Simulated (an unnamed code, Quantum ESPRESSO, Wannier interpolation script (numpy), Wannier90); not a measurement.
**Berry curvature and Hall response of 2H YF2 monolayer**

Wanted: a Wannier model of 2H YF2 monolayer with spin–orbit coupling, checked against the run, and its Hall response.

Main program and level: unnamed code; PBE, plane waves, spinors with spin–orbit coupling; Wannier interpolation.

Report form: the programs' logs are mostly left out.

## (1) Starting point

The cell holds 3 atoms: 1 Y and 2 F. Its edges and angles: a = 3.147 Å, b = 3.147 Å, c = 16.200 Å, α = 90.0°, β = 90.0°, γ = 120.0°. own sheet built from covalent radii, 13 A of vacuum; start for a relaxation. Vacuum lies along c.

 

## (2) Coarse relaxation

The built sheet is only a guess, so atoms and in-plane cell are relaxed first, cheaply: no spin–orbit coupling and a coarse mesh. The height of the cell is held.

The input, input.yaml:

```yaml
crystal:
  lattice:
    - [3.14678, 0.0, 0.0]
    - [-1.57339, 2.725191, 0.0]
    - [0.0, 0.0, 16.2]
  atoms:
    - { symbol: "Y", position: [0.0, 0.0, 0.5], spin: 1.0 }
    - { symbol: F, position: [0.33333333, 0.66666667, 0.59873771] }
    - { symbol: F, position: [0.33333333, 0.66666667, 0.40126229] }
magnetization:
  spin_polarized: true
kpoints:
  mp_grid: { grid: [6, 6, 1] }
scf:
  occupations: { method: fermi_dirac, width: 0.05 }
  max_iter: 100
  lower_state_search: "off"
hamiltonian:
  xc: pbe
  pseudopotentials: { kind: paw, paw: { folder: soft_1 } }
relax:
  adjacent_minimum: "off"
  f_tol: 0.05
  max_steps: 40
  cell: { fix: [c, alpha, beta] }
```

Launch:

```sh
$ dft run input.yaml --threads 4 --pin off --max-ram 10240MiB --backend cpu --events-out ev --progress --plain --runs-dir out
```

Run time: 6.3 s. Hardware: 4 threads of Arm Neoverse V2, shared host; peak memory 0.39 GiB.

The steps of the relaxation:

| step | energy less that of the first step (eV) | largest force component (eV/Å) | pressure (GPa) | volume (Å³) |
| --- | --- | --- | --- | --- |
| 1 | 0.0000 | 1.9492 | -0.21 | 138.92 |
| 2 | -0.5972 | 0.4151 | 1.84 | 144.76 |
| 3 | -0.7882 | 0.0292 | 0.19 | 158.91 |
| 4 | -0.7889 | 0.0075 | -0.08 | 160.24 |
| 5* | -0.8290 | 0.0038 | 0.34 | 160.24 |
| 6 | -0.8320 | 0.0104 | 0.07 | 162.52 |
| 7 | -0.8318 | 0.0024 | 0.00 | 163.00 |
| 8* | -0.8335 | 0.0022 | 0.00 | 163.00 |

Relaxation steps marked * repeat the geometry before them on a plane-wave basis chosen anew for their cell, so energy and pressure can jump there.

The run keeps the 12 symmetry operations that it works with, so distortions that break them were not tested.

```csv
cell as run,before,after,change
a (Å),3.147,3.409,+8.3 %
b (Å),3.147,3.409,+8.3 %
```

The atoms that moved most (Å, along periodic axes as changes of fractional coordinates times the final cell, across vacuum about the mean position):

```
atom     dx     dy      dz  length
  F3  0.000  0.000   0.299   0.299
  F2  0.000  0.000  -0.299   0.299
```

The relaxed structure:

```cif
data_structure
_symmetry_space_group_name_H-M 'P 1'
_symmetry_Int_Tables_number 1
_cell_length_a 3.4086
_cell_length_b 3.4086
_cell_length_c 16.2000
_cell_angle_alpha 90.000
_cell_angle_beta 90.000
_cell_angle_gamma 120.000
_cell_volume 163.00
loop_
_atom_site_label
_atom_site_type_symbol
_atom_site_fract_x
_atom_site_fract_y
_atom_site_fract_z
_atom_site_occupancy
Y1 Y 0.00000 0.00000 0.50000 1
F2 F 0.33333 0.66667 0.58031 1
F3 F 0.33333 0.66667 0.41969 1
```

## (3) Relaxation

A finer mesh and a tighter force limit carry the relaxation on; a new start also renews the basis for the changed cell.

input.yaml, the sections that differ from step 2:

```yaml
crystal:
  lattice:
    - [3.408591411, 0.0, 0.0]
    - [-1.7042957055, 2.9519267531, 0.0]
    - [0.0, 0.0, 16.2]
  atoms:
    - { symbol: "Y", position: [0.0, 0.0, 0.5], spin: 1.0 }
    - { symbol: F, position: [0.3333333333, 0.6666666667, 0.5803073375] }
    - { symbol: F, position: [0.3333333333, 0.6666666667, 0.4196926625] }
kpoints:
  mp_grid: { grid: [8, 8, 1] }
relax:
  adjacent_minimum: "off"
  f_tol: 0.01
  max_steps: 60
  cell: { fix: [c, alpha, beta] }
# magnetization, scf, hamiltonian: as in step 2
```

Run time: 2.4 s. Hardware: 4 threads; peak memory 0.4 GiB.

Little changed from the start: no atom moved by 0.005 Å and no cell edge by 0.1 %.

The relaxations use PAW potentials, the runs below norm-conserving ones.

## (4) The state with spin–orbit coupling

Without spin–orbit coupling the anomalous Hall conductivity of a collinear magnet vanishes, so the run uses two-component states. It also sets the energy scale for the windows of the Wannier step. With the coupling on, the direction of the moments lowers the symmetry and decides which components may be finite. A path through the zone is solved too, as a test for the model.

Starting order: parallel moments, majority spin along (0.00, 0.00, 1.00).

The input, input.yaml:

```yaml
crystal:
  lattice:
    - [3.408591411, 0.0, 0.0]
    - [-1.7042957055, 2.9519267531, 0.0]
    - [0.0, 0.0, 16.2]
  atoms:
    - { symbol: "Y", position: [0.0, 0.0, 0.5], spin: 1.0, spin_axis: [0.0, 0.0, 1.0] }
    - { symbol: F, position: [0.3333333333, 0.6666666667, 0.5803073375] }
    - { symbol: F, position: [0.3333333333, 0.6666666667, 0.4196926625] }
kpoints:
  mp_grid: { grid: [7, 7, 1] }
  band_path:
    path:
      - [0.0, 0.0, 0.0]
      - [0.5, 0.0, 0.0]
      - [0.3333333333, 0.3333333333, 0.0]
      - [0.0, 0.0, 0.0]
    npoints: 15
scf:
  occupations: { method: fermi_dirac, width: 0.05 }
  n_extra_bands: 13
  max_iter: 120
  lower_state_search: "off"
hamiltonian:
  xc: pbe
  pseudopotentials: { kind: nc_fr }
magnetization:
  noncollinear: true
  spin_orbit: true
basis:
  ecutwfc: 910.0
output:
  write_bands: true
  eigenvalues: true
checkpoint:
  write: ck
```

Run time: 45 s. Hardware: 4 threads; peak memory 1.6 GiB; 2.9 min of CPU time.

Read from the output:

* Fermi energy: 0.4125 eV
* gap, the smaller of mesh and path: 1.106 eV
* magnetization: 0.9999 μB

Spin moment about the atom, smooth weight 0.5 Å wide by atom:

```csv
atom,x (μB),y (μB),z (μB),size
Y1,0.000,0.000,0.356,0.356
F2,0.000,0.000,0.092,0.092
F3,0.000,0.000,0.092,0.092
```

The run ends ferromagnetic, in the typed pattern.

The cutoff lies under the one recommended for these potentials, to save time; total energies need not be converged at it.

## (5) Topological invariants

The run restarts from the converged density, follows the filled states over planes of the zone, and reads parities where the symmetry of the state allows it.

input.yaml, the sections that differ from step 4:

```yaml
kpoints:
  mp_grid: { grid: [7, 7, 1] }
checkpoint:
  read: ck
output:
  topological_invariants: true
# crystal, scf, hamiltonian, magnetization, basis: as in step 4
```

Elapsed: 43 s, on 4 threads; peak memory 1.5 GiB.

Planes of the zone:

```csv
normal,place,result
b3,centre,Chern number 0
```

All planes carry Chern number 0, so the filled bands give no quantised Hall current.

## (6) Wannier functions

Hall sums need up to millions of k-points, far too many to solve directly. Wannier functions carry the Hamiltonian from a coarse mesh to any point. States in the frozen window are kept exactly on the mesh, and the wide outer window gives the s and p orbitals states to project on.

Trial orbitals: Y 5s, Y 4d, F 2s and F 2p (28 spinor functions). The windows are counted from 0.37 eV, midway between the highest filled and the lowest empty state of the run before: outer to 12.5 eV above it, frozen to 3.1 eV.

Edit input.yaml of step 5 so:

```diff
@@ -26,3 +26,12 @@
   read: ck
+  post_process_only: true
 output:
-  topological_invariants: true
+  wannier:
+    kmesh: [5, 5, 1]
+    projections:
+      - { species: "Y", l: s, shell: 5 }
+      - { species: "Y", l: d, shell: 4 }
+      - { species: F, l: s, shell: 2 }
+      - { species: F, l: p, shell: 2 }
+    seedname: w
+    disentanglement: { window: [-23.52, 12.9], frozen_window: [-23.52, 3.46] }
```

Elapsed: 99 s, on 4 threads; peak memory 1.9 GiB; 6.5 min of CPU time.

The run warns that some states missed the solver's threshold; the test on the path below shows whether that reached the model.

The run wrote the overlaps, projections and energies for the next step.

## (7) Sums over the zone

The Berry curvature peaks sharply where spin–orbit coupling splits states near the Fermi energy, so the sum is repeated on finer meshes, and a temperature smooths the occupation step.

A script picks the subspace from the projections, lowers the spread by a short descent, and takes spin and orbital operators from the orthonormalised projections. Pairs of states closer than 0.02 eV are damped in the spin and orbital sums (the key broadening serves the optics alone). Meshes are rounded to multiples of the Wannier mesh, and the results are averaged over the point group, which imposes its zeros and equalities. The tops of the windows are set anew from the energies on the Wannier mesh. The cell holds 16.2 Å along the normal, vacuum included. Logs give S/cm of that cell; tables and results give the sheet's conductance, and components with a current or field along the normal have no meaning. The axis is that of the majority spin, which the programs print as a positive magnetization.

The input, berry.in:

```
seed = w
model = projections
fermi_energy = 0.37352
temperature = 300
threads = 4
moments = -0.000 -0.000 0.356  -0.000 -0.000 0.092  -0.000 0.000 0.092
meshes = 55 55 1  120 120 1  175 175 1
reduce_mesh = true
outer_window = -23.52 12.78
frozen_window = -23.52 3.71
subspace_iterations = 15
spread_steps = 150
start = atomic
broadening = 0.1
plane = -0.5 -0.5 -0.0  1 0 0  0 1 0
plane_points = 61
tight_binding_limit = true
bands_file = bands.tsv
path = 0 0 0  0.5 -0 0  0.33333333 0.33333333 0  0 0 0
check_window = 2.05
```

Launch:

```sh
$ python berry.py berry.in
```

It took 8.5 s on 4 threads; peak memory 0.13 GiB; 21 s of CPU time.

The model misses the run's bands near the Fermi energy by more than 50 meV r.m.s. or 400 meV, so its sums are not taken as properties.

Numbers from this step:

| Property | Result |
| --- | --- |
| least singular value of the projections | 5.28e-13 |
| miss along the path near the Fermi energy, r.m.s. | 0.3186 eV |
| miss along the path near the Fermi energy, largest | 1.697 eV |

## (8) What came out

```
Hall conductivities : none obtained
```

No Hall value is taken from this chain: the model missed its limits, as told above.

[Logs and program files are shortened in this print: banners, set-up blocks, solver, clock and traceback lines can be left out without a mark of their own.]

[Logs are printed without paths, hosts, clocks, repeated set-up lines and the standing remarks that a program may print on its own settings, such as how far it seeks lower states.]

[Hosts, paths, dates, database ids (printed as entryN), source tags and the programs' standing remarks are cut or masked in the printed files.]

[Where a cell is said to come from a database of computed structures, the database is the Materials Project.]

[Lattice constants of own cells that a recipe calls measured were typed without a cited source.]

[This study's Quantum ESPRESSO runs used version 7.5.]
